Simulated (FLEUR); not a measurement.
# Collinear magnetic orders of free FeCo(001) film, 3 layers with FLEUR, part 2 of 3

Does free FeCo(001) film, 3 layers prefer parallel or opposed moments?

FLEUR MaX-R8.1; LDA (VWN); all-electron FLAPW film, Dirac cores, scalar-relativistic bands.

So far, largest spin moment in the muffin-tin sphere (μB): step 2 (start 1: ferro +++) 2.94.

### 3. Order 2, typed as ferri ++-

An opposed order shows whether neighbours prefer unlike signs.

File inp.xml:

```
<?xml version="1.0" encoding="UTF-8" standalone="no"?>
<fleurInput fleurInputVersion="0.39">
   <comment>
      Fe2Co
   </comment>
   <calculationSetup>
      <cutoffs Kmax="3.69" Gmax="11.1" GmaxXC="11.1" numbands="0"/>
      <scfLoop itmax="120" minDistance="0.00002" maxIterBroyd="15" imix="Anderson" alpha="0.03" precondParam="0.0" spinf="2.0" sdNocoIR="T"/>
      <coreElectrons ctail="T" frcor="F" kcrel="1" coretail_lmax="0"/>
      <xcFunctional name="vwn" relativisticCorrections="F"/>
      <magnetism jspins="2"/>
      <soc l_soc="F" theta="0.0" phi="0.0" spav="F"/>
      <expertModes spex="0" secvar="F"/>
      <geometryOptimization l_f="F" forcealpha="1.0" forcemix="BFGS" epsdisp="0.00001" epsforce="0.00001"/>
      <ldaU l_linMix="F" mixParam="0.05" spinf="1.0"/>
   </calculationSetup>
   <cell>
      <bzIntegration valenceElectrons="49.0" mode="hist" fermiSmearingEnergy="0.00183747">
         <kPointListSelection listName="default-1"/>
         <xi:include xmlns:xi="http://www.w3.org/2001/XInclude" href="kpts.xml"> </xi:include>
      </bzIntegration>
      <xi:include xmlns:xi="http://www.w3.org/2001/XInclude" href="sym.xml"> </xi:include>
      <filmLattice scale="1.0" dVac="10.64" dTilda="13.14">
         <bravaisMatrixFilm>
            <row-1>    5.3989475379821998     0.0000000000000000</row-1>
            <row-2>    0.0000000000000000     5.3989475379821998</row-2>
         </bravaisMatrixFilm>
         <vacuumEnergyParameters vacuum="1" spinUp="-.25" spinDown="-.25"/>
         <vacuumEnergyParameters vacuum="2" spinUp="-.25" spinDown="-.25"/>
      </filmLattice>
   </cell>
   <atomSpecies>
      <species name="Iron (Fe) 2.801" element="Fe" atomicNumber="26">
         <mtSphere radius="2.22" gridPoints="735" logIncrement="0.017"/>
         <atomicCutoffs lmax="8" lnonsphr="6"/>
         <electronConfig flipSpins="F">
            <coreConfig>(1s1/2) (2s1/2) (2p1/2) (2p3/2)</coreConfig>
            <valenceConfig>(3s1/2) (3p1/2) (3p3/2) (4s1/2) (3d3/2) (3d5/2)</valenceConfig>
            <stateOccupation state="(3d3/2)" spinUp="1.4005" spinDown="0.9995"/>
            <stateOccupation state="(3d5/2)" spinUp="3.0" spinDown="0.6"/>
         </electronConfig>
         <energyParameters s="4" p="4" d="3" f="4"/>
         <lo type="SCLO" l="0" n="3" eDeriv="0"/>
         <lo type="SCLO" l="1" n="3" eDeriv="0"/>
      </species>
      <species name="Cobalt (Co2.000" element="Co" atomicNumber="27">
         <mtSphere radius="2.22" gridPoints="735" logIncrement="0.017"/>
         <atomicCutoffs lmax="8" lnonsphr="6"/>
         <electronConfig flipSpins="F">
            <coreConfig>(1s1/2) (2s1/2) (2p1/2) (2p3/2)</coreConfig>
            <valenceConfig>(3s1/2) (3p1/2) (3p3/2) (4s1/2) (3d3/2) (3d5/2)</valenceConfig>
            <stateOccupation state="(3d3/2)" spinUp="1.5" spinDown="1.3"/>
            <stateOccupation state="(3d5/2)" spinUp="3.0" spinDown="1.2"/>
         </electronConfig>
         <energyParameters s="4" p="4" d="3" f="4"/>
         <lo type="SCLO" l="0" n="3" eDeriv="0"/>
         <lo type="SCLO" l="1" n="3" eDeriv="0"/>
      </species>
      <species name="Iron (Fe) -2.801" element="Fe" atomicNumber="26">
         <mtSphere radius="2.22" gridPoints="735" logIncrement="0.017"/>
         <atomicCutoffs lmax="8" lnonsphr="6"/>
         <electronConfig flipSpins="F">
            <coreConfig>(1s1/2) (2s1/2) (2p1/2) (2p3/2)</coreConfig>
            <valenceConfig>(3s1/2) (3p1/2) (3p3/2) (4s1/2) (3d3/2) (3d5/2)</valenceConfig>
            <stateOccupation state="(3d3/2)" spinUp="0.9995" spinDown="1.4005"/>
            <stateOccupation state="(3d5/2)" spinUp="0.6" spinDown="3.0"/>
         </electronConfig>
         <energyParameters s="4" p="4" d="3" f="4"/>
         <lo type="SCLO" l="0" n="3" eDeriv="0"/>
         <lo type="SCLO" l="1" n="3" eDeriv="0"/>
      </species>
   </atomSpecies>
   <atomGroups>
      <atomGroup species="Iron (Fe) 2.801">
         <filmPos label="                   1">.0000000000 .0000000000 -2.6994660098</filmPos>
         <force calculate="T" relaxXYZ="TTT"/>
      </atomGroup>
      <atomGroup species="Cobalt (Co2.000">
         <filmPos label="                   2">1.000/2.000 1.000/2.000 .0000000000</filmPos>
         <force calculate="T" relaxXYZ="TTT"/>
      </atomGroup>
      <atomGroup species="Iron (Fe) -2.801">
         <filmPos label="                   3">.0000000000 .0000000000 2.6994660098</filmPos>
         <force calculate="T" relaxXYZ="TTT"/>
      </atomGroup>
   </atomGroups>
   <output dos="F" band="F" slice="F">
      <bandDOS minEnergy="-.5*Htr" maxEnergy="0.5*Htr" sigma="0.015" storeEVData="T"/>
      <plotting iplot="0" polar="F">
         <plot TwoD="T" vec1="  1.0  0.0  0.0" vec2="  0.0  1.0  0.0" vec3="  0.0  0.0  1.0" zero="  0.0  0.0 -0.5" file="plot"/>
      </plotting>
      <moessbauerParams electricFieldGradient="F" isomerShift="T" coreHyperfine="T" valenceHyperfine="T"/>
   </output>
</fleurInput>
```

File crystal.txt:

```
Fe2Co
&input film=T cartesian=F /
2.85700000000  0.00000000000  0.00000000000
0.00000000000  2.85700000000  0.00000000000
0.00000000000  0.00000000000  1.00000000000
1.8897261246
1.0 1.0 1.0

3
26 0.00000000000  0.00000000000  -2.69946600981 : 2.801
27 0.50000000000  0.50000000000  0.00000000000 : 2.000
26 0.00000000000  0.00000000000  2.69946600981 : -2.801

&kpt div1=10 div2=10 div3=1 gamma=T /
```

Run with:

```sh
$ OMP_NUM_THREADS=1 inpgen -f crystal.txt > inpgen.log  # inp.xml is then edited as shown
$ OMP_NUM_THREADS=1 mpirun -n 4 fleur_MPI > fleur.log
```

The log of the run:

```text
[banner, memory and clock lines left out]
Welcome to FLEUR        (www.flapw.de)
      MaX-Release 8.1          (www.max-centre.eu)

 ========== k-point set info ==========
 Selected k-point list: default-1
 k-point list type: mesh
 0 x 0 x 0
 Number of k points: 24

 ------------Calculation Setup---------------------------
 Number of PE/node        :            4
 Number of OMP-threads    :            1
 k-points in parallel     :            4
 pe's per k-point         :            1
 No of k-point loops      :            6
 Eigenvalue solver        :       lapack
 Number of basis functions:          354
 Approximate size of matrices (H+S) per k-point:         0.004 GB
 [... lines of the core solver left out ...]
 Iteration:     1   Distance:      33.07973964 me/bohr^3
 [... lines of the core solver left out ...]
 Iteration:     2   Distance:      24.43088740 me/bohr^3
 [... lines of the core solver left out ...]
 Iteration:     3   Distance:      23.37244521 me/bohr^3
 [... lines of the core solver left out ...]
 Iteration:     4   Distance:      16.07601346 me/bohr^3
 [... lines of the core solver left out ...]
[... rest left out ...]

--- out.xml (last complete iteration) ---
<iteration numberForCurrentRun="   71" overallNumber="   71">
         [... left out ...]
         <bandgap value="0.0053593777" units="eV"/>
         <sumValenceSingleParticleEnergies value="-65.3820849752" units="Htr"/>
         <FermiEnergy value="-0.1565536019" units="Htr"/>
         <valenceDensity>
            <mtCharges spin="1">
               <mtCharge atomType="1" total="8.7287899" s="1.1758695" p="3.0982216" d="4.4476282" f="0.0055581"/>
               <mtCharge atomType="2" total="8.1256229" s="1.1868825" p="3.1633831" d="3.7642429" f="0.0086629"/>
               <mtCharge atomType="3" total="5.7228358" s="1.1494723" p="3.0790779" d="1.4873203" f="0.0054306"/>
            </mtCharges>
            <mtCharges spin="2">
               <mtCharge atomType="1" total="5.7317326" s="1.1520270" p="3.0808474" d="1.4919808" f="0.0054115"/>
               <mtCharge atomType="2" total="7.7305289" s="1.1849423" p="3.1636833" d="3.3706924" f="0.0087791"/>
               <mtCharge atomType="3" total="8.7335808" s="1.1783506" p="3.1028510" d="4.4454370" f="0.0055298"/>
            </mtCharges>
            <spinDependentCharge spin="1" total="24.6790118" interstitial="1.9806407" mtSpheres="22.5772485" vacuum1="0.0444562" vacuum2="0.0766664"/>
            <spinDependentCharge spin="2" total="24.3209884" interstitial="2.0001023" mtSpheres="22.1958423" vacuum1="0.0790368" vacuum2="0.0460071"/>
            <totalCharge value="49.0000002368"/>
         </valenceDensity>
         [... left out ...]
         <magneticMomentsInMTSpheres units="muBohr">
            <globalMagMoment atomType="1" vec="0.00000   0.00000   2.99707"/>
            <localMagMoment atomType="1" vec="0.00000   0.00000   2.99707"/>
            <globalMagMoment atomType="2" vec="0.00000   0.00000   0.39510"/>
            <localMagMoment atomType="2" vec="0.00000   0.00000   0.39510"/>
            <globalMagMoment atomType="3" vec="0.00000   0.00000  -3.01076"/>
            <localMagMoment atomType="3" vec="0.00000   0.00000  -3.01076"/>
         </magneticMomentsInMTSpheres>
         [... left out ...]
         <totalEnergy value="    -3932.1887762673" units="Htr">
            <sumOfEigenvalues value="    -2308.5792187547">
               <coreElectrons value="-2243.1971337795"/>
               <valenceElectrons value="-65.3820849752"/>
            </sumOfEigenvalues>
            <densityCoulombPotentialIntegral value="-6076.0276829922"/>
            <densityEffectivePotentialIntegral value="-6293.8178696859"/>
            <chargeDenXCDenIntegral value="-164.5291979069"/>
            <FockExchangeEnergyValence value="0.0000000000"/>
            <FockExchangeEnergyCore value="0.0000000000"/>
         [... left out ...]
            <tkbTimesEntropy value="0.0020912460"/>
            <freeEnergy value="-3932.1908675133"/>
            <extrapolationTo0K value="-3932.1898218903"/>
         </totalEnergy>
         <densityConvergence units="me/bohr^3">
            <chargeDensity spin="1" distance="0.0000090803"/>
            <chargeDensity spin="2" distance="0.0000070651"/>
            <overallChargeDensity distance="0.0000117932"/>
            <spinDensity distance="0.0000112096"/>
         </densityConvergence>
      </iteration>
```

Wall time 99 s (4 MPI ranks of Arm Neoverse V1, shared host); peak memory 0.28 GiB; 6.6 min of CPU time.

Spin moment in the muffin-tin sphere by atom:

```
atom  spin moment in the muffin-tin sphere (μB)
 Fe1                                       3.00
 Co2                                       0.40
 Fe3                                      -3.01
```

Read from the output:

- free energy: -107000.3645 eV
- program's band gap on this mesh (in a metal only a level spacing): 0.005359 eV
- magnetization: 0.358 μB
- final state: ferrimagnetic

It lies 160 meV a seeded atom over the first start, and its largest moment is 3.01 μB against 2.94 μB.

### 4. Run 3 (no spin polarisation)

Without spin polarisation no moment can form, so the difference from the other runs is what forming moments gains.

File inp.xml:

```
<?xml version="1.0" encoding="UTF-8" standalone="no"?>
<fleurInput fleurInputVersion="0.39">
   <comment>
      Fe2Co
   </comment>
   <calculationSetup>
      <cutoffs Kmax="3.69" Gmax="11.1" GmaxXC="11.1" numbands="0"/>
      <scfLoop itmax="120" minDistance="0.00002" maxIterBroyd="15" imix="Anderson" alpha="0.03" precondParam="0.0" spinf="2.0" sdNocoIR="T"/>
      <coreElectrons ctail="T" frcor="F" kcrel="1" coretail_lmax="0"/>
      <xcFunctional name="vwn" relativisticCorrections="F"/>
      <magnetism jspins="1"/>
      <soc l_soc="F" theta="0.0" phi="0.0" spav="F"/>
      <expertModes spex="0" secvar="F"/>
      <geometryOptimization l_f="F" forcealpha="1.0" forcemix="BFGS" epsdisp="0.00001" epsforce="0.00001"/>
      <ldaU l_linMix="F" mixParam="0.05" spinf="1.0"/>
   </calculationSetup>
   <cell>
      <bzIntegration valenceElectrons="49.0" mode="hist" fermiSmearingEnergy="0.00183747">
         <kPointListSelection listName="default-1"/>
         <xi:include xmlns:xi="http://www.w3.org/2001/XInclude" href="kpts.xml"> </xi:include>
      </bzIntegration>
      <xi:include xmlns:xi="http://www.w3.org/2001/XInclude" href="sym.xml"> </xi:include>
      <filmLattice scale="1.0" dVac="10.64" dTilda="13.14">
         <bravaisMatrixFilm>
            <row-1>    5.3989475379821998     0.0000000000000000</row-1>
            <row-2>    0.0000000000000000     5.3989475379821998</row-2>
         </bravaisMatrixFilm>
         <vacuumEnergyParameters vacuum="1" spinUp="-.25" spinDown="-.25"/>
      </filmLattice>
   </cell>
   <atomSpecies>
      <species name="Iron (Fe)" element="Fe" atomicNumber="26">
         <mtSphere radius="2.22" gridPoints="735" logIncrement="0.017"/>
         <atomicCutoffs lmax="8" lnonsphr="6"/>
         <electronConfig flipSpins="F">
            <coreConfig>(1s1/2) (2s1/2) (2p1/2) (2p3/2)</coreConfig>
            <valenceConfig>(3s1/2) (3p1/2) (3p3/2) (4s1/2) (3d3/2) (3d5/2)</valenceConfig>
            <stateOccupation state="(3d3/2)" spinUp="1.200000" spinDown="1.200000"/>
            <stateOccupation state="(3d5/2)" spinUp="1.800000" spinDown="1.800000"/>
         </electronConfig>
         <energyParameters s="4" p="4" d="3" f="4"/>
         <lo type="SCLO" l="0" n="3" eDeriv="0"/>
         <lo type="SCLO" l="1" n="3" eDeriv="0"/>
      </species>
      <species name="Cobalt (Co)" element="Co" atomicNumber="27">
         <mtSphere radius="2.22" gridPoints="735" logIncrement="0.017"/>
         <atomicCutoffs lmax="8" lnonsphr="6"/>
         <electronConfig flipSpins="F">
            <coreConfig>(1s1/2) (2s1/2) (2p1/2) (2p3/2)</coreConfig>
            <valenceConfig>(3s1/2) (3p1/2) (3p3/2) (4s1/2) (3d3/2) (3d5/2)</valenceConfig>
            <stateOccupation state="(3d3/2)" spinUp="1.400000" spinDown="1.400000"/>
            <stateOccupation state="(3d5/2)" spinUp="2.100000" spinDown="2.100000"/>
         </electronConfig>
         <energyParameters s="4" p="4" d="3" f="4"/>
         <lo type="SCLO" l="0" n="3" eDeriv="0"/>
         <lo type="SCLO" l="1" n="3" eDeriv="0"/>
      </species>
   </atomSpecies>
   <atomGroups>
      <atomGroup species="Iron (Fe)">
         <filmPos label="                   1">.0000000000 .0000000000 -2.6994660098</filmPos>
         <filmPos label="                   3">.0000000000 .0000000000 2.6994660098</filmPos>
         <force calculate="T" relaxXYZ="TTT"/>
      </atomGroup>
      <atomGroup species="Cobalt (Co)">
         <filmPos label="                   2">1.000/2.000 1.000/2.000 .0000000000</filmPos>
         <force calculate="T" relaxXYZ="TTT"/>
      </atomGroup>
   </atomGroups>
   <output dos="F" band="F" slice="F">
      <bandDOS minEnergy="-.5*Htr" maxEnergy="0.5*Htr" sigma="0.015" storeEVData="T"/>
      <plotting iplot="0" polar="F">
         <plot TwoD="T" vec1="  1.0  0.0  0.0" vec2="  0.0  1.0  0.0" vec3="  0.0  0.0  1.0" zero="  0.0  0.0 -0.5" file="plot"/>
      </plotting>
      <moessbauerParams electricFieldGradient="F" isomerShift="T" coreHyperfine="T" valenceHyperfine="T"/>
   </output>
</fleurInput>
```

File crystal.txt:

```
Fe2Co
&input film=T cartesian=F /
2.85700000000  0.00000000000  0.00000000000
0.00000000000  2.85700000000  0.00000000000
0.00000000000  0.00000000000  1.00000000000
1.8897261246
1.0 1.0 1.0

3
26 0.00000000000  0.00000000000  -2.69946600981
27 0.50000000000  0.50000000000  0.00000000000
26 0.00000000000  0.00000000000  2.69946600981

&kpt div1=10 div2=10 div3=1 gamma=T /
```

The log of the run:

```text
[banner, memory and clock lines left out]
Welcome to FLEUR        (www.flapw.de)
      MaX-Release 8.1          (www.max-centre.eu)

 ========== k-point set info ==========
 Selected k-point list: default-1
 k-point list type: mesh
 0 x 0 x 0
 Number of k points: 24

 [... set-up left out ...]
 Iteration:     1   Distance:      31.63497636 me/bohr^3
 [... lines of the core solver left out ...]
 Iteration:     2   Distance:      17.07121385 me/bohr^3
 [... lines of the core solver left out ...]
 Iteration:     3   Distance:      18.38785528 me/bohr^3
[...]
<FermiEnergy value="-0.1768827883" units="Htr"/>
         [... left out ...]
         <totalEnergy value="    -3932.1293178144" units="Htr">
            <sumOfEigenvalues value="    -2309.0021895238">
               <coreElectrons value="-2243.5276916964"/>
               <valenceElectrons value="-65.4744978274"/>
            </sumOfEigenvalues>
         [... left out ...]
            <freeEnergy value="-3932.1339531159"/>
            <extrapolationTo0K value="-3932.1316354652"/>
         </totalEnergy>
         <densityConvergence units="me/bohr^3">
            <chargeDensity spin="1" distance="0.0000161293"/>
         </densityConvergence>
      </iteration>
```

Run time: 16 s. Hardware: 4 MPI ranks; peak memory 0.2 GiB; 65 s of CPU time.

Read from the output:

```
free energy                                                       : -106998.8158 eV
program's band gap on this mesh (in a metal only a level spacing) : 0.003005 eV
final state                                                       : non-magnetic (no spin polarisation)
```

It lies 677 meV a seeded atom over the first start.

### 5. Energies of the orders

Free energies are divided by the number of seeded atoms.

Orders:

```
               start    final state  typed order kept  energy over the lowest (meV a seeded atom)  largest sphere moment (μB)  net moment (μB a primitive cell)  mesh matched  CPU time (s)
           ferro +++  ferromagnetic               yes                                           0                       2.935                             7.747           yes         113.5
           ferri ++-  ferrimagnetic               yes                                       160.5                       3.011                             0.358           yes         394.3
no spin polarisation   non-magnetic                 -                                       676.7                           0                                 0           yes         64.51
```

(Part 2 of 3 ends here.)

[Logs and program files are shortened in this print: banners, set-up blocks, solver, clock and traceback lines can be left out without a mark of their own.]

[Logs are printed without paths, hosts, clocks, repeated set-up lines and the standing remarks that a program may print on its own settings, such as how far it seeks lower states.]

[Hosts, paths, dates, database ids (printed as entryN), source tags and the programs' standing remarks are cut or masked in the printed files.]

[Where a cell is said to come from a database of computed structures, the database is the Materials Project.]
